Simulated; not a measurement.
# Surface bands of Ge(111)-(1x1)-Tl, T4 site, H below

Which states of Ge(111)-(1x1)-Tl, T4 site, H below live at the surface?

Program: an electronic-structure code. Level of theory: plane-wave DFT, PBE, built-in PAW, in the first sound run; inputs show where later runs differ. Results are calculated unless marked as measured.

## (1) The structure

The cell holds 12 atoms: 1 H, 10 Ge and 1 Tl. Its edges and angles: a = 4.002 Å, b = 4.002 Å, c = 34.988 Å, α = 90.0°, β = 90.0°, γ = 120.0°. Vacuum lies along c.

## (2) Relaxing the slab

The structure is relaxed first, because levels and dipoles at a surface follow the positions of the outer atoms.

Contents of input.yaml:

```yaml
crystal:
  lattice:
    - [4.00222438, 0.0, 0.0]
    - [-2.00111219, 3.46602799, 0.0]
    - [0.0, 0.0, 34.9881607254]
  atoms:
    - { symbol: H, position: [0.0, 0.0, 0.257229869] }
    - { symbol: Ge, position: [0.0, 0.0, 0.3001015138] }
    - { symbol: Ge, position: [0.66666667, 0.33333333, 0.3234508587] }
    - { symbol: Ge, position: [0.66666667, 0.33333333, 0.3934988933] }
    - { symbol: Ge, position: [0.33333333, 0.66666667, 0.4168482382] }
    - { symbol: Ge, position: [0.33333333, 0.66666667, 0.4868962727] }
    - { symbol: Ge, position: [0.0, 0.0, 0.5102456176] }
    - { symbol: Ge, position: [0.0, 0.0, 0.5802936522] }
    - { symbol: Ge, position: [0.66666667, 0.33333333, 0.6036429971] }
    - { symbol: Ge, position: [0.66666667, 0.33333333, 0.6736910316] }
    - { symbol: Ge, position: [0.33333333, 0.66666667, 0.6970403765] }
    - { symbol: Tl, position: [0.66666667, 0.33333333, 0.742770131] }
kpoints:
  mp_grid: { grid: [12, 12, 1] }
hamiltonian:
  xc: pbe
scf:
  occupations: { method: fermi_dirac, width: 0.1 }
  convergence: { dr2_threshold: 1.0e-08 }
efield:
  axis: 3
  dipole_correction: true
  ramp_position: 0.97
  ramp_width: 0.06
relax:
  f_tol: 0.01
  max_steps: 60
  constraints: [{ sites: [1, 2, 3, 4] }]
output:
  write_potential: true
  write_density: true
  volumetric_format: npy
```

Launch:

```console
> dft run input.yaml --threads 8 --pin off --max-ram 12288MiB --backend cpu --events-out ev --progress --plain --runs-dir out
```

Numbers of over 12 decimals in the logs are rounded to 6 here.

Output:

```text
Engine: dft, aarch64-unknown-linux-gnu
Pseudopotentials: kind: paw
Pseudopotential: H, paw, valence charge 1, recommended cutoff 420 eV (normal), H.paw
Pseudopotential: Ge, paw, valence charge 14, recommended cutoff 420 eV (normal), Ge.paw
Pseudopotential: Tl, paw, valence charge 13, recommended cutoff 420 eV (normal), Tl.paw
Functional definition: PBE
  parameter kappa = 0.804
  parameter beta = 0.066725
  exchange = pbe_x(kappa = kappa, mu = beta*pi^2/3)
  correlation = pbe_c(beta = beta)
Crystal: 12 atoms, lattice volume = 485.350 Å³
Basis set: ecut = 420 eV, 9549 PW (Γ), exchange–correlation on 54×54×480 points (8 copies of the dense FFT grid, shifted against one another)
Bands: 93, of which v1, the nominal top of the filled ones, is band 77 counted from 1 (76 counted from 0)
Symmetry: 6 space group operations
Space group: P3m1 (ITA 156), of the structure as read, at distance tolerance 7.9e-5 Å
k-points: 19 of 144 (time reversal used)
Non-local potential: H, projectors of the file, l = 0: 2, l = 1: 1
Non-local potential: Ge, projectors of the file, l = 0: 2, l = 1: 2, l = 2: 3, l = 3: 1
Non-local potential: Tl, projectors of the file, l = 0: 2, l = 1: 2, l = 2: 2, l = 3: 1
PAW form: soft (Blöchl's): semilocal exchange-correlation on the pseudo side does not see the compensation charge
PAW one-centre angular grid: H, 110 points (default); XC on 64 Gauss nodes
PAW one-centre angular grid: Ge, 590 points (default); XC on 64 Gauss nodes
PAW one-centre angular grid: Tl, 590 points (default); XC on 64 Gauss nodes
Initial density: superposition of atomic densities (neutral atoms: chi_scale 0, normalization atom), corrected by the library's trained network
Initial wavefunctions: pseudopotential atomic-orbital guess
Functional: x = pbe(κ = 0.804, μ = 0.219515), c = pbe(β = 0.066725)
SCF iter   1: F=—  HF=-54407.440757 eV  |F-HF|=—  |Δ(HF+E_count)|=         —  Δρ=1.71e-3  dr2=1.23e-1  ethr=1.77e-3  p=0.013 e·Å  D=4.99e-3 V/Å  ΔV_dip=-0.17 eV  dr2_dipole=6.75e-3  V_vac-E_F(+/−)=3.84/4.02 eV  ⟨swp⟩=6.9  Hψ=6696  notcnv=0  defer=26
efield: sawtooth ramp at fractional position 0.9700 (set: `efield.ramp_position`, or a place that a band, a saddle search or an elastic batch's reference lends), width 0.0600; the density the first Hamiltonian is built on has a dipole p = 0.013 e·Å; the dipole correction subtracts the counter field D = 4.99e-3 V/Å, which shifts the + side's vacuum level by -0.17 eV against the − side's; the planar-averaged density in the ramp window peaks in size at 2.1e-5 e/Å³
preconditioner: auto → LDOS  [metal: Δε(μ)=0.053 eV  Ē_g=21.566 eV  σ=0.100 eV  W_gap=0.13  n_scr=114 (ndim 8)  ℏωp=20.9 eV  f_vac=0.465  D(μ)=1.38/eV (n_scr^D=6)  β→1.0]
SCF iter   2: F=—  HF=-54407.464998 eV  |F-HF|=—  |Δ(HF+E_count)|=   2.42e-2  Δρ=2.07e-3  dr2=3.04e-1  ethr=8.00e-5  p=0.046 e·Å  D=1.71e-2 V/Å  ΔV_dip=-0.60 eV  dr2_dipole=3.22e-2  V_vac-E_F(+/−)=3.89/4.49 eV  ⟨swp⟩=3.9  Hψ=3885  notcnv=0  defer=56
SCF iter   3: F=—  HF=-54407.437482 eV  |F-HF|=—  |Δ(HF+E_count)|=   2.75e-2  Δρ=1.06e-3  dr2=7.12e-2  ethr=8.00e-5  p=-0.021 e·Å  D=-7.76e-3 V/Å  ΔV_dip=0.27 eV  dr2_dipole=1.21e-2  V_vac-E_F(+/−)=3.86/3.59 eV  ⟨swp⟩=3.3  Hψ=3880  notcnv=0  defer=56
SCF iter   4: F=—  HF=-54407.426874 eV  |F-HF|=—  |Δ(HF+E_count)|=   1.06e-2  Δρ=2.13e-4  dr2=2.65e-3  ethr=4.62e-5  p=0.004 e·Å  D=1.53e-3 V/Å  ΔV_dip=-0.05 eV  dr2_dipole=7.16e-4  V_vac-E_F(+/−)=3.85/3.90 eV  ⟨swp⟩=1.5  Hψ=2104  notcnv=0  defer=44
SCF iter   5: F=—  HF=-54407.426568 eV  |F-HF|=—  |Δ(HF+E_count)|=   3.07e-4  Δρ=1.00e-4  dr2=1.93e-4  ethr=1.72e-6  p=0.006 e·Å  D=2.27e-3 V/Å  ΔV_dip=-0.08 eV  dr2_dipole=5.76e-6  V_vac-E_F(+/−)=3.84/3.92 eV  ⟨swp⟩=2.0  Hψ=1945  notcnv=0  defer=44
SCF iter   6: F=—  HF=-54407.426551 eV  |F-HF|=—  |Δ(HF+E_count)|=   1.68e-5  Δρ=4.29e-5  dr2=1.41e-5  ethr=1.25e-7  p=0.007 e·Å  D=2.52e-3 V/Å  ΔV_dip=-0.09 eV  dr2_dipole=1.08e-7  V_vac-E_F(+/−)=3.84/3.93 eV  ⟨swp⟩=2.0  Hψ=2061  notcnv=0  defer=44
SCF iter   7: F=—  HF=-54407.426220 eV  |F-HF|=—  |Δ(HF+E_count)|=   3.31e-4  Δρ=1.43e-5  dr2=2.30e-6  ethr=9.14e-9  p=0.007 e·Å  D=2.52e-3 V/Å  ΔV_dip=-0.09 eV  dr2_dipole=2.43e-7  V_vac-E_F(+/−)=3.83/3.92 eV  ⟨swp⟩=2.4  Hψ=2587  notcnv=0  defer=44
SCF iter   8: F=—  HF=-54407.426281 eV  |F-HF|=—  |Δ(HF+E_count)|=   6.09e-5  Δρ=4.99e-6  dr2=1.42e-7  ethr=1.50e-9  p=0.007 e·Å  D=2.55e-3 V/Å  ΔV_dip=-0.09 eV  dr2_dipole=4.63e-9  V_vac-E_F(+/−)=3.83/3.92 eV  ⟨swp⟩=2.0  Hψ=2086  notcnv=0  defer=45
SCF iter   9: F=—  HF=-54407.426281 eV  |F-HF|=—  |Δ(HF+E_count)|=   1.87e-7  Δρ=1.75e-6  dr2=1.75e-8  ethr=9.25e-11  p=0.007 e·Å  D=2.56e-3 V/Å  ΔV_dip=-0.09 eV  dr2_dipole=5.40e-10  V_vac-E_F(+/−)=3.83/3.92 eV  ⟨swp⟩=2.0  Hψ=3110  notcnv=0  defer=45
SCF iter  10: F=-54407.426281 eV  HF=-54407.426281 eV  |F-HF|=3.02e-9  |Δ(HF+E_count)|=   3.00e-8  Δρ=7.26e-7  dr2=2.86e-9  ethr=6.49e-12  p=0.007 e·Å  D=2.57e-3 V/Å  ΔV_dip=-0.09 eV  dr2_dipole=4.24e-13  V_vac-E_F(+/−)=3.83/3.92 eV  ⟨swp⟩=8.5  Hψ=10413  notcnv=0
SCF 1 converged in 10 iterations: F = -54407.426281 eV  dr2 = 2.86e-9
  greatest PAW one-centre occupation: 0.998 electrons in one spin orbital (limit 2), on the Ge atom at site 9 (counted from 0), in its partial waves of l = 2
relax step   1: F+E_penalty+E_count = -54407.42628107 eV  Δ(F+E_penalty+E_count) = +0.000e0 eV  max|allowed force component| = 5.638e0 eV/Å  Δτ_max = 0.0000 Å  (10 SCF iters, accepted)
Initial density: handed on by an earlier stage of this run
Initial wavefunctions: those handed on with the density
iter 1 solved again at ethr=5.39e-5 eV; its pass at ethr=3.10e-3 eV (dr2=8.30e-2 eV) is discarded
SCF iter   1: F=—  HF=-54408.517584 eV  |F-HF|=—  |Δ(HF+E_count)|=         —  Δρ=3.18e-3  dr2=8.36e-2  ethr=5.39e-5  p=0.007 e·Å  D=2.57e-3 V/Å  ΔV_dip=-0.09 eV  dr2_dipole=2.96e-2  V_vac-E_F(+/−)=3.82/3.91 eV  ⟨swp⟩=2.0  Hψ=6230  notcnv=0  defer=40
efield: sawtooth ramp at fractional position 0.9700 (set: `efield.ramp_position`, or a place that a band, a saddle search or an elastic batch's reference lends), width 0.0600; the density the first Hamiltonian is built on has a dipole p = 0.007 e·Å; the dipole correction subtracts the counter field D = 2.57e-3 V/Å, which shifts the + side's vacuum level by -0.09 eV against the − side's; the planar-averaged density in the ramp window peaks in size at 5.7e-6 e/Å³
preconditioner: auto → LDOS  [metal: Δε(μ)=0.007 eV  Ē_g=21.511 eV  σ=0.100 eV  W_gap=0.02  n_scr=114 (ndim 8)  ℏωp=20.9 eV  f_vac=0.459  D(μ)=1.12/eV (n_scr^D=6)  β→1.0]
[...]
SCF 3 converged in 9 iterations: F = -54408.893319 eV  dr2 = 1.33e-9
relax step   3: F+E_penalty+E_count = -54408.89331874 eV  Δ(F+E_penalty+E_count) = -3.864e-1 eV  max|allowed force component| = 1.056e0 eV/Å  Δτ_max = 0.1945 Å  (9 SCF iters, accepted)
[...]
relax step   4: F+E_penalty+E_count = -54409.03049204 eV  Δ(F+E_penalty+E_count) = -1.372e-1 eV  max|allowed force component| = 4.838e-1 eV/Å  Δτ_max = 0.1944 Å  (9 SCF iters, accepted)
[...]
relax step   5: F+E_penalty+E_count = -54409.10018834 eV  Δ(F+E_penalty+E_count) = -6.970e-2 eV  max|allowed force component| = 2.173e-1 eV/Å  Δτ_max = 0.2000 Å  (9 SCF iters, accepted)
[...]
relax step   6: F+E_penalty+E_count = -54409.12954789 eV  Δ(F+E_penalty+E_count) = -2.936e-2 eV  max|allowed force component| = 4.807e-2 eV/Å  Δτ_max = 0.2000 Å  (9 SCF iters, accepted)
[...]
relax step   7: F+E_penalty+E_count = -54409.13131553 eV  Δ(F+E_penalty+E_count) = -1.768e-3 eV  max|allowed force component| = 3.365e-2 eV/Å  Δτ_max = 0.0616 Å  (8 SCF iters, accepted)
SCF iter   1: F=—  HF=-54409.131617 eV  |F-HF|=—  |Δ(HF+E_count)|=         —  Δρ=7.67e-5  dr2=3.99e-5  ethr=8.69e-8  p=0.077 e·Å  D=2.89e-2 V/Å  ΔV_dip=-1.01 eV  dr2_dipole=1.18e-5  V_vac-E_F(+/−)=3.23/4.24 eV  ⟨swp⟩=2.9  Hψ=2894  notcnv=0  defer=46
efield: sawtooth ramp at fractional position 0.9700 (set: `efield.ramp_position`, or a place that a band, a saddle search or an elastic batch's reference lends), width 0.0600; the density the first Hamiltonian is built on has a dipole p = 0.077 e·Å; the dipole correction subtracts the counter field D = 2.89e-2 V/Å, which shifts the + side's vacuum level by -1.01 eV against the − side's; the planar-averaged density in the ramp window peaks in size at 2.1e-5 e/Å³
preconditioner: auto → LDOS  [metal: Δε(μ)=0.114 eV  Ē_g=21.281 eV  σ=0.100 eV  W_gap=0.26  n_scr=114 (ndim 8)  ℏωp=20.9 eV  f_vac=0.434  D(μ)=0.96/eV (n_scr^D=6)  β→1.0]
SCF iter   2: F=—  HF=-54409.131355 eV  |F-HF|=—  |Δ(HF+E_count)|=   2.62e-4  Δρ=2.24e-5  dr2=1.83e-5  ethr=2.59e-8  p=0.077 e·Å  D=2.88e-2 V/Å  ΔV_dip=-1.01 eV  dr2_dipole=3.43e-6  V_vac-E_F(+/−)=3.23/4.24 eV  ⟨swp⟩=2.0  Hψ=2546  notcnv=0  defer=46
SCF iter   3: F=—  HF=-54409.131351 eV  |F-HF|=—  |Δ(HF+E_count)|=   4.04e-6  Δρ=1.11e-5  dr2=3.70e-6  ethr=1.19e-8  p=0.077 e·Å  D=2.88e-2 V/Å  ΔV_dip=-1.01 eV  dr2_dipole=8.59e-8  V_vac-E_F(+/−)=3.23/4.24 eV  ⟨swp⟩=2.0  Hψ=2246  notcnv=0  defer=46
SCF iter   4: F=—  HF=-54409.131411 eV  |F-HF|=—  |Δ(HF+E_count)|=   5.98e-5  Δρ=2.89e-6  dr2=1.77e-7  ethr=2.40e-9  p=0.077 e·Å  D=2.88e-2 V/Å  ΔV_dip=-1.01 eV  dr2_dipole=9.95e-9  V_vac-E_F(+/−)=3.23/4.24 eV  ⟨swp⟩=2.0  Hψ=2231  notcnv=0  defer=46
SCF iter   5: F=—  HF=-54409.131411 eV  |F-HF|=—  |Δ(HF+E_count)|=   2.91e-8  Δρ=1.09e-6  dr2=2.73e-8  ethr=1.15e-10  p=0.077 e·Å  D=2.88e-2 V/Å  ΔV_dip=-1.01 eV  dr2_dipole=9.82e-10  V_vac-E_F(+/−)=3.23/4.24 eV  ⟨swp⟩=2.1  Hψ=2234  notcnv=0  defer=46
SCF iter   6: F=-54409.131411 eV  HF=-54409.131411 eV  |F-HF|=2.26e-10  |Δ(HF+E_count)|=   2.82e-9  Δρ=3.84e-7  dr2=1.91e-9  ethr=6.49e-12  p=0.077 e·Å  D=2.88e-2 V/Å  ΔV_dip=-1.01 eV  dr2_dipole=3.24e-11  V_vac-E_F(+/−)=3.23/4.24 eV  ⟨swp⟩=8.0  Hψ=9464  notcnv=0
SCF 8 converged in 6 iterations: F = -54409.131411 eV  dr2 = 1.91e-9
relax step   8: F+E_penalty+E_count = -54409.13141065 eV  Δ(F+E_penalty+E_count) = -9.511e-5 eV  max|allowed force component| = 2.620e-3 eV/Å  Δτ_max = 0.0039 Å  (6 SCF iters, accepted)
NSCF: frozen V_eff on 19 k-points
the band table was solved once a step of the walk had ended and its energy, with any forces and stress, was formed, with the checks that follow a solve (8061 applications of the Hamiltonian). They found nothing against the state; the energy, forces and stress were not computed again (output.eigenvalues in the input reference)
WARN: The output density's exchange-correlation potential varies sharply where the density is thin. Do not read a vacuum level from v_tot or v_xc, or from such a field of the output density. On a cell that repeats whose density bears no net charge and no dipole along the vacuum's axis use v_es (v_loc + v_h of the components); under efield.dipole_correction with no amplitude use v_es + v_field, which holds any externa [...]
SCF converged after 6 iterations
Free energy (F): -54409.131411 eV
Harris-Foulkes:  -54409.131411 eV  (|F-HF|=2.26e-10)
Internal energy: -54409.097112 eV  (E = F + TS)
E sigma→0 (E₀):  -54409.114261 eV
Entropy (-TS):   -0.034298 eV (-2.858 meV/atom)
Fermi energy:    2.839336 eV
Dipole field:    D = 0.028780 V/Å  (p = 0.077193 e·Å, saw-weighted, corrected)
Work function:   Φ+ = 3.2343 eV   Φ− = 4.2413 eV
Levels:          The Fermi level and band energies are counted from a zero that moves with the ramp; work functions are not
--- Per-component energies (eV) ---
  E_band       = -2374.880716
  E_kinetic    = 1457.018073
  E_local      = -229251.266122  (includes V_loc(G=0)·N_el)
  E_nonlocal   = 4502.573602
  E_hartree    = 112558.027366
  E_xc         = -993.496980
  E_vxc        = -796.934915  (∫ρ·V_xc dr)
  E_paw        = -30361.056875  (= ΣΔE_a)
  E_vpaw       = -3398.778571  (= ΣTr[D̂ρ^β])
  E_aug_tail   = 0.002000  (compensation charges beyond the density's cutoff)
  E_efield     = 0.001111  (sawtooth field / dipole correction)
  E_vefield    = -3.537414  (∫n·V_field dr)
  E_ewald      = 87679.100715
  E_smearing   = -0.034298  (= −TS)
  E_closure    = 0.000000  (closes the sum)
  Σ components = -54409.131411   (vs F -54409.131411, Δ=0.00e0)
--- Forces (eV/Å), atoms counted from 1 ---
  atom   1  H      0.00000000    -0.00000000    -0.00005639
  atom   2  Ge     0.00000000     0.00000000    -0.01234357
  atom   3  Ge    -0.00000000    -0.00000000    -0.20261007
  atom   4  Ge     0.00000000     0.00000000    -0.06792659
  atom   5  Ge     0.00000000    -0.00000000     0.28321899
  atom   6  Ge     0.00000000     0.00000000     0.00128472
  atom   7  Ge     0.00000000    -0.00000000    -0.00147250
  atom   8  Ge    -0.00000000     0.00000000    -0.00238291
  atom   9  Ge     0.00000000    -0.00000000     0.00175384
  atom  10  Ge     0.00000000     0.00000000    -0.00253096
  atom  11  Ge     0.00000000    -0.00000000     0.00261985
  atom  12  Tl     0.00000000     0.00000000     0.00044561
  max |Σ_I F_I| component: 3.46e-8 eV/Å
--- Band table (eV; the first three rows and the last of 19) ---
  k-point 0: bands = [... 73 lower, 2.5927, 2.5927, 2.8698, 2.8698, 3.1422, 3.2196, 3.4920, 3.7213, ... 12 higher]
  k-point 1: bands = [... 73 lower, 2.1145, 2.4512, 2.6016, 2.7329, 3.9463, 3.9686, 4.2204, 4.2969, ... 12 higher]
  k-point 2: bands = [... 73 lower, 1.7534, 2.1057, 2.3969, 2.4773, 4.1284, 4.4904, 4.6089, 4.7114, ... 12 higher]
  k-point 18: bands = [... 73 lower, 0.3101, 0.3312, 0.4719, 1.1312, 2.9514, 4.2436, 4.4400, 4.7401, ... 12 higher]
--- Relaxed structure (8 steps of the walk, 8 accepted, 0 SCFs on fresh bases) ---
  F+E_penalty+E_count = -54409.13141065 eV   max|allowed force component| = 2.620e-3 eV/Å
  atoms:
    - { symbol: H, position: [-4.865532395779932e-17, 2.7142665171810663e-17, 0.255589] }
    - { symbol: Ge, position: [-4.7287276706707395e-17, 2.775557561562891e-17, 0.3001015138] }
    - { symbol: Ge, position: [0.666667, 0.333333, 0.3234508587] }
    - { symbol: Ge, position: [0.666667, 0.333333, 0.393499] }
    - { symbol: Ge, position: [0.333333, 0.666667, 0.416848] }
    - { symbol: Ge, position: [0.333333, 0.666667, 0.488039] }
    - { symbol: Ge, position: [-4.5244202251049905e-17, 2.867091071854387e-17, 0.512696] }
    - { symbol: Ge, position: [-4.4244865649811516e-17, 2.9118631979121664e-17, 0.583942] }
    - { symbol: Ge, position: [0.666667, 0.333333, 0.608464] }
    - { symbol: Ge, position: [0.666667, 0.333333, 0.679842] }
    - { symbol: Ge, position: [0.333333, 0.666667, 0.708457] }
    - { symbol: Tl, position: [0.666667, 0.333333, 0.772683] }
```

Wall time 2.6 min (8 threads of Arm Neoverse N1, shared host); peak memory 2.3 GiB; 20 min of CPU time.

Step by step:

```csv
step,energy less that of the first step (eV),largest force component (eV/Å)
1,0.0000,5.6379
2,-1.0806,2.4326
3,-1.4670,1.0562
4,-1.6042,0.4838
5,-1.6739,0.2173
6,-1.7033,0.0481
7,-1.7050,0.0337
8,-1.7051,0.0026
```

Forces are held to the 6 operations that the run works with; a distortion that breaks them can't arise in this run.

The atoms that moved most (Å):

| atom | dx | dy | dz | length |
| --- | --- | --- | --- | --- |
| Tl12 | 0.000 | 0.000 | 1.047 | 1.047 |
| Ge11 | 0.000 | 0.000 | 0.399 | 0.399 |
| Ge10 | 0.000 | 0.000 | 0.215 | 0.215 |
| Ge9 | 0.000 | 0.000 | 0.169 | 0.169 |
| Ge8 | 0.000 | 0.000 | 0.128 | 0.128 |
| Ge7 | 0.000 | 0.000 | 0.086 | 0.086 |
| H1 | 0.000 | 0.000 | -0.057 | 0.057 |
| Ge6 | 0.000 | 0.000 | 0.040 | 0.040 |

Numbers from this step:

```yaml
energy_at_zero_smearing: -54409.1143 eV
work_function_upper_face: 3.234 eV
work_function_lower_face: 4.241 eV
dipole_along_the_normal: 0.07719 e·Å
step_between_the_vacuum_levels: -1.007 eV
```

The relaxation took 8 steps and lowered the energy by 1.7 eV; the largest force on the free atoms ends at 0.0026 eV/Å.

The work function of the upper face is 3.23 eV.

(Part 1 of 3 ends here.)

[Logs are printed without paths, hosts, clocks, repeated set-up lines and the standing remarks that a program may print on its own settings, such as how far it seeks lower states.]

[Hosts, paths, dates, database ids (printed as entryN), source tags and the programs' standing remarks are cut or masked in the printed files.]

[Maps of the electrostatic potential energy from the program leave out the sawtooth potential of an applied field or a dipole correction, so their vacuum need not be flat; planar profiles and work functions include it.]
